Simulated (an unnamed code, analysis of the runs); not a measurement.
# Scatterers in a linear Cu chain, part 5 of 6

Aim: how strongly do single defects scatter electrons in this chain?

unnamed code; DFT PBEsol, plane waves, PAW; relaxation of a chain's period (the session's first sound run).

So far, conductance of the junction (G₀): step 5 (the open system, 15 atoms, spin none) 0.667; step 8 (the open system, 14 atoms, spin none) 0.120.

## 10. Relaxing the junction, 13 atoms, spin collinear

This step: DFT PBEsol, plane waves, PAW; relaxation of a junction in a chain, ends held (unnamed code).

System of this step: linear Cu chain, one Cu replaced by Rh. The cell holds 13 atoms: 12 Cu and 1 Rh. Its edges and angles: a = 7.500 Å, b = 7.500 Å, c = 29.499 Å, α = 90.0°, β = 90.0°, γ = 90.0°. Regions: held atoms, 7 atoms (7 Cu); free atoms, 6 atoms (5 Cu and 1 Rh). Vacuum lies along a and b. The structure's axis is c.

6 atoms at the defect are free to relax, while 7 stay where the perfect chain has them, so that the ends still repeat as a lead.

The input, input.yaml:

```yaml
crystal:
  lattice:
    - [7.5, 0.0, 0.0]
    - [0.0, 7.5, 0.0]
    - [0.0, 0.0, 29.4987989747]
  atoms:
    - { symbol: Cu, position: [0.5, 0.5, 0.0] }
    - { symbol: Cu, position: [0.5, 0.5, 0.076453697] }
    - { symbol: Cu, position: [0.5, 0.5, 0.152907393] }
    - { symbol: Cu, position: [0.5, 0.5, 0.22936109] }
    - { symbol: Cu, position: [0.5, 0.5, 0.305814787] }
    - { symbol: Cu, position: [0.5, 0.5, 0.382268483] }
    - { symbol: Rh, position: [0.5, 0.5, 0.461773152], spin: 1.0 }
    - { symbol: Cu, position: [0.5, 0.5, 0.54127782] }
    - { symbol: Cu, position: [0.5, 0.5, 0.617731517] }
    - { symbol: Cu, position: [0.5, 0.5, 0.694185213] }
    - { symbol: Cu, position: [0.5, 0.5, 0.77063891] }
    - { symbol: Cu, position: [0.5, 0.5, 0.847092607] }
    - { symbol: Cu, position: [0.5, 0.5, 0.923546303] }
magnetization:
  spin_polarized: true
kpoints:
  mp_grid: { grid: [1, 1, 3] }
scf:
  occupations: { method: fermi_dirac, width: 0.05 }
hamiltonian:
  xc: pbesol
relax:
  constraints: [{ sites: [0, 1, 2, 3, 10, 11, 12] }]
  f_tol: 0.03
  max_steps: 40
```

Started as:

```
$ dft run input.yaml --threads 4 --pin off --max-ram 8192MiB --backend cpu --events-out ev --progress --plain --runs-dir out
```

Numbers of over 12 decimals in the logs are rounded to 6 here.

Log:

```text
Warning: crystal.symmetry: narrowed to the stabiliser of the relax constraints — unitary ops 16 → 8; lowered at sites 3, 9 (the operations that carried what is held of a site onto what its image site leaves free; the constrained walk keeps no symmetry that its constraints do not admit)
[...]
Crystal: 13 atoms, lattice volume = 1659.307 Å³
Basis set: ecut = 420 eV, 32539 PW (Γ), exchange–correlation on 108×108×400 points (8 copies of the dense FFT grid, shifted against one another)
Bands: 148, of which v1, the nominal top of the filled ones, is band 123 counted from 1 (122 counted from 0)
Symmetry: 8 space group operations
k-points: 2 of 3 (time reversal used)
[...]
Starting moments: Σ|m| = 1 μB on 1 of 13 sites
[...]
SCF iter   1: F=—  HF=-85374.396322 eV  |F-HF|=—  |Δ(HF+E_count)|=         —  Δρ=3.39e-2 (↑2.71e-2 ↓3.39e-2)  dr2=3.94e1  dr2_m=4.93e-1  M=1.671 μB ∫|m|=1.920 μB  β_m=0.30  ethr=3.10e-3  ⟨swp⟩=7.2  Hψ=2542  notcnv=0  defer=5
[...]
SCF iter  24: F=-85370.949636 eV  HF=-85370.949644 eV  |F-HF|=7.22e-6  |Δ(HF+E_count)|=   8.77e-7  Δρ=1.06e-5 (↑8.50e-6 ↓1.06e-5)  dr2=9.42e-6  dr2_m=2.63e-7  M=2.855 μB ∫|m|=3.173 μB  ethr=9.18e-9  ⟨swp⟩=2.0  Hψ=1523  notcnv=0
smearing (spin ↓): bands 120 to 121 share 0.884 electrons (they would hold 1.073 with every lower band full and every higher one empty; bands counted from 0; each is filled to between 0.4145 and 0.4560 of a full level; at each k-point the levels lie within 2.0e-12 eV, against a smearing width of 0.0500 eV). The entropy term TS of this state is 0.2023 eV
SCF 1 converged in 24 iterations: F = -85370.949636 eV  dr2 = 9.42e-6
[...]
relax step   1: F+E_penalty+E_count = -85370.94963630 eV  Δ(F+E_penalty+E_count) = +0.000e0 eV  max|allowed force component| = 1.710e-1 eV/Å  Δτ_max = 0.0000 Å  (24 SCF iters, dr2 threshold 2.25e-5 eV, accepted)
[...]
Starting moments: Σ|m| = 1 μB on 1 of 13 sites; this step starts from the density that it was given
[...]
SCF iter  12: F=-85370.954290 eV  HF=-85370.954292 eV  |F-HF|=1.79e-6  |Δ(HF+E_count)|=   1.90e-7  Δρ=7.95e-6 (↑4.25e-6 ↓7.95e-6)  dr2=1.74e-6  dr2_m=1.36e-7  M=2.852 μB ∫|m|=3.173 μB  ethr=7.46e-10  ⟨swp⟩=2.5  Hψ=1892  notcnv=0
[...]
SCF 2 converged in 12 iterations: F = -85370.954290 eV  dr2 = 1.74e-6
relax step   2: F+E_penalty+E_count = -85370.95429008 eV  Δ(F+E_penalty+E_count) = -4.654e-3 eV  max|allowed force component| = 7.874e-2 eV/Å  Δτ_max = 0.0160 Å  (12 SCF iters, dr2 threshold 1.83e-6 eV, accepted)
SCF iter   1: F=—  HF=-85370.957100 eV  |F-HF|=—  |Δ(HF+E_count)|=         —  Δρ=5.73e-4 (↑1.43e-4 ↓5.73e-4)  dr2=7.36e-3  dr2_m=1.25e-3  M=2.865 μB ∫|m|=3.184 μB  β_m=0.65  ethr=2.99e-5  ⟨swp⟩=4.0  Hψ=1098  notcnv=0  defer=58
[...]
SCF iter  15: F=-85370.955901 eV  HF=-85370.955901 eV  |F-HF|=2.58e-8  |Δ(HF+E_count)|=   3.90e-8  Δρ=7.78e-7 (↑7.78e-7 ↓7.57e-7)  dr2=5.74e-8  dr2_m=1.56e-9  M=2.849 μB ∫|m|=3.172 μB  ethr=4.08e-11  ⟨swp⟩=2.0  Hψ=1605  notcnv=0
[...]
SCF 3 converged in 15 iterations: F = -85370.955901 eV  dr2 = 5.74e-8
relax step   3: F+E_penalty+E_count = -85370.95590087 eV  Δ(F+E_penalty+E_count) = -1.611e-3 eV  max|allowed force component| = 6.437e-3 eV/Å  Δτ_max = 0.0161 Å  (15 SCF iters, accepted)
SCF converged after 15 iterations
Magnetization: 2.8495 μB (123.9247 up, 121.0753 down)
Absolute magnetization: 3.1703 μB (∫|ρ↑−ρ↓|, with the PAW one-centre terms)
[...]
Per-site moments (μB) at R_I (Å): [(0.036890, 0.930308), (0.038017, 0.930308), (0.040118, 0.930308), (0.073132, 0.930308), (0.098397, 0.931003), (0.238027, 0.931003), (1.310296, 0.957104), (0.238082, 0.931016), (0.098574, 0.931016), (0.073183, 0.936323), (0.039356, 0.930308), (0.037771, 0.930308), (0.036867, 0.930308)]
Free energy (F): -85370.955901 eV
[...]
Internal energy: -85370.751617 eV  (E = F + TS)
E sigma→0 (E₀):  -85370.853759 eV
Entropy (-TS):   -0.204284 eV (-15.714 meV/atom)
Fermi energy:    -3.172486 eV
[...]
--- Forces (eV/Å), atoms counted from 1 ---
  atom   1  Cu     0.00000000     0.00000000    -0.01335579
  atom   2  Cu     0.00000000     0.00000000     0.00049397
  atom   3  Cu    -0.00000000     0.00000000     0.00106859
  atom   4  Cu    -0.00000000     0.00000000     0.08462520
  atom   5  Cu     0.00000000     0.00000000     0.00550356
  atom   6  Cu     0.00000000     0.00000000    -0.00643676
  atom   7  Rh    -0.00000000     0.00000000     0.00006104
  atom   8  Cu     0.00000000     0.00000000     0.00595499
  atom   9  Cu    -0.00000000     0.00000000    -0.00459018
  atom  10  Cu     0.00000000     0.00000000     0.00049733
  atom  11  Cu    -0.00000000     0.00000000    -0.08353860
  atom  12  Cu    -0.00000000     0.00000000    -0.00401472
  atom  13  Cu    -0.00000000     0.00000000     0.01372703
  max |Σ_I F_I| component: 4.35e-6 eV/Å
--- Relaxed structure (3 steps of the walk, 3 accepted, 0 SCFs on fresh bases) ---
  F+E_penalty+E_count = -85370.95590087 eV   max|allowed force component| = 6.437e-3 eV/Å
  atoms:
    - { symbol: Cu, position: [0.5, 0.5, 1.9230771088810744e-10] }
    - { symbol: Cu, position: [0.5, 0.5, 0.076454] }
    - { symbol: Cu, position: [0.5, 0.5, 0.152907] }
    - { symbol: Cu, position: [0.5, 0.5, 0.229361] }
    - { symbol: Cu, position: [0.5, 0.5, 0.306366] }
    - { symbol: Cu, position: [0.5, 0.5, 0.382877] }
    - { symbol: Rh, position: [0.5, 0.5, 0.461535] }
    - { symbol: Cu, position: [0.5, 0.5, 0.540191] }
    - { symbol: Cu, position: [0.5, 0.5, 0.616702] }
    - { symbol: Cu, position: [0.5, 0.5, 0.693691] }
    - { symbol: Cu, position: [0.5, 0.5, 0.770639] }
    - { symbol: Cu, position: [0.5, 0.5, 0.847093] }
    - { symbol: Cu, position: [0.5, 0.5, 0.923546] }
```

Wall time 2.2 min (4 threads of Arm Neoverse V2, shared host); peak memory 3.8 GiB.

The steps of the relaxation:

```tsv
step	energy less that of the first step (eV)	largest force component (eV/Å)
1	0.0000	0.1710
2	-0.0047	0.0787
3	-0.0063	0.0064
```

The atoms that moved most (Å):

```tsv
atom	dx	dy	dz	length
Cu8	0.000	0.000	-0.032	0.032
Cu9	0.000	0.000	-0.030	0.030
Cu6	0.000	0.000	0.018	0.018
Cu5	0.000	0.000	0.016	0.016
Cu10	0.000	0.000	-0.015	0.015
Rh7	0.000	0.000	-0.007	0.007
```

Numbers from this step:

| Quantity | Value |
| --- | --- |
| energy at zero smearing | -85370.8538 eV |
| total moment | 2.849 μB |
| absolute moment | 3.170 μB |

Site moment by atom:

```tsv
atom	site moment (μB)
Cu1	0.04
Cu2	0.04
Cu3	0.04
Cu4	0.07
Cu5	0.10
Cu6	0.24
Rh7	1.31
Cu8	0.24
Cu9	0.10
Cu10	0.07
Cu11	0.04
Cu12	0.04
Cu13	0.04
```

The largest force component on a free atom ends at 0.006 eV/Å, under the limit of 0.03. Rh ends nearest to Cu at 2.32 Å and Cu at 2.32 Å; its sphere holds +1.31 μB.

## 11. Transmission between the leads, 13 atoms, spin collinear

This step: DFT PBEsol, plane waves, PAW; transmission of a junction in a chain (unnamed code).

The transmission is computed for this geometry, now with spin, unlike the transmission run before, since moments are present or seeded here.

The input, input.yaml:

```yaml
crystal:
  lattice:
    - [7.5, 0.0, 0.0]
    - [0.0, 7.5, 0.0]
    - [0.0, 0.0, 29.4987989747]
  atoms:
    - { symbol: Cu, position: [0.5, 0.5, 2.0e-10] }
    - { symbol: Cu, position: [0.5, 0.5, 0.0764536967] }
    - { symbol: Cu, position: [0.5, 0.5, 0.1529073932] }
    - { symbol: Cu, position: [0.5, 0.5, 0.2293610902] }
    - { symbol: Cu, position: [0.5, 0.5, 0.3063660801], spin: 0.1 }
    - { symbol: Cu, position: [0.5, 0.5, 0.3828768864], spin: 0.24 }
    - { symbol: Rh, position: [0.5, 0.5, 0.4615346791], spin: 1.31 }
    - { symbol: Cu, position: [0.5, 0.5, 0.5401905327], spin: 0.24 }
    - { symbol: Cu, position: [0.5, 0.5, 0.6167023829], spin: 0.1 }
    - { symbol: Cu, position: [0.5, 0.5, 0.6936909158], spin: 0.07 }
    - { symbol: Cu, position: [0.5, 0.5, 0.7706389102] }
    - { symbol: Cu, position: [0.5, 0.5, 0.8470926067] }
    - { symbol: Cu, position: [0.5, 0.5, 0.9235463032] }
magnetization:
  spin_polarized: true
kpoints:
  mp_grid: { grid: [1, 1, 5] }
scf:
  occupations: { method: fermi_dirac, width: 0.05 }
hamiltonian:
  xc: pbesol
output:
  transmission:
    e_range: [-2, 2]
    de: 0.035
    kmesh: [1, 1]
    reduced_basis: true
    leads: [[12, 0]]
  dos: { projected: true, e_range: [-4, 3] }
  write_potential: true
  write_density: true
  volumetric_format: npy
```

Log:

```text
[...]
Crystal: 13 atoms, lattice volume = 1659.307 Å³
Basis set: ecut = 420 eV, 32539 PW (Γ)
Bands: 149, of which v1, the nominal top of the filled ones, is band 123 counted from 1 (122 counted from 0)
Symmetry: 8 space group operations
[...]
k-points: 3 of 5 (time reversal used)
[...]
Starting moments: Σ|m| = 2.06 μB on 6 of 13 sites
[...]
SCF iter   1: F=—  HF=-85374.405708 eV  |F-HF|=—  |Δ(HF+E_count)|=         —  Δρ=3.44e-2 (↑2.71e-2 ↓3.44e-2)  dr2=4.00e1  dr2_m=5.52e-1  M=1.860 μB ∫|m|=2.069 μB  β_m=0.30  ethr=3.10e-3  ⟨swp⟩=7.3  Hψ=3956  notcnv=0  defer=8
[...]
SCF iter  44: F=-85370.955374 eV  HF=-85370.955374 eV  |F-HF|=7.09e-9  |Δ(HF+E_count)|=   2.66e-8  Δρ=9.17e-7 (↑1.57e-7 ↓9.17e-7)  dr2=1.42e-8  dr2_m=3.20e-9  M=2.893 μB ∫|m|=3.213 μB  ethr=1.17e-11  ⟨swp⟩=10.0  Hψ=3816  notcnv=0
SCF 1 converged in 44 iterations: F = -85370.955374 eV  dr2 = 1.42e-8
[...]
transmission: 74 of 444 steps passed
transmission: 111 of 444 steps passed
[...]
transmission: 444 of 444 steps passed
Symmetry: 2 space group operations
[...]
SCF iter   3: F=—  HF=-85370.971263 eV  |F-HF|=—  |Δ(HF+E_count)|=   3.85e-1  Δρ=4.63e-3 (↑6.77e-4 ↓4.63e-3)  dr2=1.45e0  dr2_m=7.01e-2  M=3.091 μB ∫|m|=3.415 μB  ethr=4.08e-7  ⟨swp⟩=1.0  Hψ=3214  notcnv=0
an SCF along what the orbitals of the run's state read of its open shells (or to have them read: on a GPU, or by another smearing), with 6 of the crystal's symmetry operations given up, reached no lower state that the run goes on to. This is no proof of a minimum
[...]
SCF converged after 44 iterations
Magnetization: 2.8928 μB (123.9464 up, 121.0536 down)
Absolute magnetization: 3.2106 μB (∫|ρ↑−ρ↓|, with the PAW one-centre terms)
[...]
Per-site moments (μB) at R_I (Å): [(0.040236, 0.930308), (0.041164, 0.930308), (0.042533, 0.930308), (0.075404, 0.930308), (0.099991, 0.931003), (0.240314, 0.931003), (1.313347, 0.957104), (0.240347, 0.931016), (0.100156, 0.931016), (0.075436, 0.936323), (0.041749, 0.930308), (0.040897, 0.930308), (0.040215, 0.930308)]
Free energy (F): -85370.955374 eV
[...]
Internal energy: -85370.747409 eV  (E = F + TS)
E sigma→0 (E₀):  -85370.851392 eV
Entropy (-TS):   -0.207965 eV (-15.997 meV/atom)
Fermi energy:    -3.180612 eV
[...]
--- Band table (eV; the first three rows and the last of 6) ---
  k-point 0 ↑: bands = [... 119 lower, -3.5116, -3.4772, -3.3697, -3.3368, -3.3368, -2.7014, -2.6464, -1.1368, ... 22 higher]
  k-point 1 ↑: bands = [... 119 lower, -3.4986, -3.4465, -3.3690, -3.3390, -3.3390, -2.9121, -2.4065, -1.4709, ... 22 higher]
  k-point 2 ↑: bands = [... 119 lower, -3.4814, -3.3691, -3.3429, -3.3429, -3.3098, -3.1131, -2.1157, -1.8022, ... 22 higher]
  k-point 2 ↓: bands = [... 119 lower, -3.2759, -3.1734, -3.1678, -3.1678, -3.1354, -2.7368, -2.0442, -1.7261, ... 22 higher]
--- Transmission ---
  basis      : 497 plane waves across, 37 finite elements along
  points     : 1, standing for a mesh of 1 x 1
[...]
filled         : 35.8 meV over the level at which it is neutral
    channels       : 1.000000e0 up, 1.000000e0 down
[...]
junction   : crystal 0 to crystal 0, 0.43 to 27.67 Å
    transmission   : 9.184764e-1 up, 8.341135e-1 down
    error estimate : 3.693629e-5 up, 6.466421e-5 down from the reduction of the transverse basis, at the most 4.371329e-3 at -0.705000 eV
    conductance    : 1.2322e14 S/m² at 300 K (1.2419e14 on every other energy)
[...]
resistance     : 1.3492e-3 Ω µm² beyond half of each lead's own
```

Elapsed: 4.5 min, on 4 threads; peak memory 5.1 GiB; 18 min of CPU time.

This step gave:

| Property | Result |
| --- | --- |
| energy at zero smearing | -85370.8514 eV |
| total moment | 2.893 μB |
| absolute moment | 3.211 μB |
| transmission at the energy nearest the Fermi level, spin up | 0.9185 |
| transmission at the energy nearest the Fermi level, spin down | 0.8341 |
| channels at the energy nearest the Fermi level, spin up | 1 |
| channels at the energy nearest the Fermi level, spin down | 1 |
| step of the lead's Hamiltonian | 10.7 meV |
| conductance of the junction | 0.8946 G₀ |

Transmission against energy, zero at the Fermi level:

```tsv
energy (eV)	spin up	spin down
-2.000	0.982	0.940
-1.790	2.38	1.28
-1.755	2.46	1.45
-1.615	2.36	1.90
-1.405	2.35	1.84
-1.195	1.68	1.50
-1.090	2.93	2.19
-0.985	3.14	2.07
-0.810	3.32	1.94
-0.775	3.33	1.93
-0.600	2.94	1.85
-0.390	1.24	1.62
-0.215	0.938	1.52
-0.005	0.918	0.834
0.205	0.949	0.441
0.415	0.974	0.00187
0.590	0.987	0.346
0.800	0.995	0.698
1.010	0.998	0.852
1.185	0.999	0.916
1.395	1.000	0.958
1.605	1.000	0.979
1.815	0.999	0.989
```

Table of open channels of the lead by energy, zero at the Fermi level:

```tsv
energy (eV)	spin up	spin down
-2.00	1	1
-1.90	3	1
-1.79	3	3
-1.69	3	3
-1.58	3	3
-1.48	3	3
-1.37	3	3
-1.23	3	3
-1.12	4	4
-1.02	4	4
-0.92	6	5
-0.81	6	6
-0.70	6	6
-0.60	6	6
-0.49	4	4
-0.39	4	4
-0.28	4	4
-0.18	4	4
-0.07	1	3
-0.01	1	1
0.07	1	1
0.17	1	1
0.28	1	1
0.38	1	1
0.48	1	1
0.59	1	1
0.69	1	1
0.80	1	1
0.91	1	1
1.01	1	1
1.11	1	1
1.22	1	1
1.36	1	1
1.47	1	1
1.57	1	1
1.68	1	1
1.78	1	1
1.89	1	1
1.99	1	1
```

Projected DOS an atom over height of the atomic layer and energy from the Fermi level. Layers: Cu Cu Cu Cu Cu Cu Rh Cu Cu Cu Cu Cu Cu (hydrogen named only where alone); broadened by a Gaussian of 0.15 eV, since few k-points sample the long cell.

Values in states/eV, 22 rows by 13 columns, each cell a mean:
```
 0.2  0.2  0.1  0.2  0.2  0.1  0.3  0.1  0.2  0.2  0.1  0.2  0.2
 0.2  0.2  0.2  0.2  0.2  0.2  0.4  0.2  0.2  0.2  0.2  0.2  0.2
 0.2  0.3  0.2  0.2  0.3  0.2  0.6  0.2  0.3  0.2  0.2  0.3  0.2
 0.2  0.2  0.3  0.2  0.2  0.2  0.9  0.2  0.2  0.2  0.3  0.2  0.2
 0.3  0.2  0.4  0.2  0.3  0.4  1.7  0.4  0.3  0.2  0.4  0.2  0.3
 1.1  1.0  0.9  0.8  0.7  1.0  4.7  1.0  0.7  0.8  0.9  1.1  1.1
 3.3  3.7  3.4  2.6  1.4  1.1  4.7  1.1  1.4  2.6  3.4  3.7  3.4
 5.6  6.1  6.1  6.1  3.4  1.3  4.2  1.3  3.4  6.2  6.2  6.1  5.6
 9.2  9.3  8.7  9.9  7.8  2.0  3.0  2.0  7.9 10.1  8.9  9.3  9.2
 8.6  8.4  8.7  8.5 11.2  3.1  3.1  3.1 11.2  8.5  8.6  8.4  8.6
 4.6  4.3  4.7  4.2  6.5  7.8  3.8  7.9  6.4  4.1  4.6  4.2  4.7
 2.5  2.5  2.5  2.6  3.6  9.6  3.1  9.6  3.6  2.7  2.5  2.5  2.5
 3.0  2.8  3.0  3.2  2.5  4.1  2.7  4.1  2.5  3.2  3.1  2.9  3.0
 2.6  2.5  2.6  2.4  2.1  3.0  2.6  3.0  2.1  2.3  2.4  2.5  2.6
 0.7  0.8  0.7  0.9  1.5  3.7  1.6  3.7  1.5  0.8  0.6  0.8  0.7
 0.4  0.3  0.3  0.4  0.7  2.1  1.4  2.1  0.7  0.4  0.3  0.3  0.3
 0.4  0.4  0.4  0.4  0.5  1.7  2.1  1.7  0.5  0.4  0.4  0.4  0.4
 0.4  0.4  0.4  0.4  0.5  1.0  1.2  1.0  0.5  0.5  0.4  0.4  0.4
 0.5  0.6  0.6  0.6  0.6  0.5  0.2  0.4  0.6  0.7  0.6  0.6  0.6
 0.8  0.8  0.8  0.8  0.6  0.4  0.2  0.4  0.6  0.7  0.8  0.8  0.9
 0.4  0.4  0.4  0.3  0.3  0.5  0.4  0.5  0.3  0.3  0.3  0.4  0.4
 0.0  0.0  0.1  0.1  0.2  0.6  0.6  0.6  0.2  0.1  0.0  0.0  0.0
```
Columns: height of the atomic layer (Å) from 5.9e-9 to 27.2; rows upwards: energy from the Fermi level (eV) from -3.98 to 1.47.

The conductance is 0.895 G₀, with 1 spin-up and 1 spin-down channels open in the lead. The lead's Hamiltonian steps by 10.7 meV, which the program lets pass, though it counts in the error estimate. The largest term of the program's error estimate is 7 %.

## 12. Landauer integrals, 13 atoms

This step: Landauer integrals over the computed T(E), interpolated linearly between its energies (analysis of the runs above).

Numbers from this step:

```
conductance at 300 K, interpolated from T(E) : 0.8932 G₀
thermopower at 300 K                         : 11.57 μV/K
Lorenz number over L0                        : 1.051
spin polarisation of the transmission        : 5.228 %
```

T(E) held rigid; rough near sharp steps of T(E). The conductance at 300 K by shift of the leads' level:

shift of the leads' level (eV), conductance at 300 K (G₀) and a bar from the least value:
```
    -1.65       2.10 #######################
    -1.55       2.13 #######################
    -1.45       2.11 #######################
    -1.40       2.09 ######################
    -1.30       2.01 #####################
    -1.20       1.86 ###################
    -1.10       2.42 ###########################
    -1.05       2.56 #############################
    -0.95       2.61 ##############################
    -0.85       2.63 ##############################
    -0.75       2.61 ##############################
    -0.65       2.50 ############################
    -0.60       2.36 ##########################
    -0.50       1.91 ####################
    -0.40       1.49 ##############
    -0.30       1.29 ###########
    -0.20       1.23 ##########
    -0.15       1.19 ##########
    -0.05       0.99 #######
     0.05       0.84 #####
     0.15       0.75 ####
     0.20       0.70 ###
     0.30       0.57 #
     0.40       0.50 
     0.50       0.56 #
     0.60       0.68 ##
     0.65       0.73 ###
     0.75       0.81 ####
     0.85       0.87 #####
     0.95       0.91 ######
     1.05       0.93 ######
     1.10       0.94 ######
     1.20       0.96 ######
     1.30       0.97 #######
     1.40       0.98 #######
     1.45       0.98 #######
     1.55       0.99 #######
     1.65       0.99 #######
```

T(E) held rigid; rough near sharp steps of T(E). Thermopower at 300 K against shift of the leads' level:

```tsv
shift of the leads' level (eV)	thermopower at 300 K (μV/K)
-1.6	-1.13
-1.4	1.85
-1.2	-6.90
-1.0	-1.59
-0.8	0.528
-0.6	10.5
-0.4	15.0
-0.2	3.53
0.0	11.6
0.2	12.8
0.4	0.600
0.6	-12.1
0.8	-4.91
1.0	-2.09
1.2	-1.02
1.4	-0.521
1.6	-0.265
```

The two levels move by half the bias each and T(E) is held rigid. Current from the zero-bias T(E) against bias:

```tsv
bias (V)	current from the zero-bias T(E) (μA)
0.000	0
0.100	6.99
0.200	14.3
0.300	21.8
0.400	29.3
0.500	36.7
0.600	43.9
0.700	51.2
0.800	58.7
0.900	66.8
1.000	75.8
1.100	86.0
1.200	97.2
1.300	109
1.400	122
1.500	135
1.600	149
1.700	162
1.800	176
1.900	189
2.000	203
```

The thermopower is 11.6 μV/K. The Lorenz ratio is 1.05, where the Wiedemann-Franz law gives 1. Moving the level by up to 0.1 eV either way gives 7.8 to 17 μV/K.

[end of part 5 of 6]

[Logs are printed without paths, hosts, clocks, repeated set-up lines and the standing remarks that a program may print on its own settings, such as how far it seeks lower states.]

[Hosts, paths, dates, database ids (printed as entryN), source tags and the programs' standing remarks are cut or masked in the printed files.]
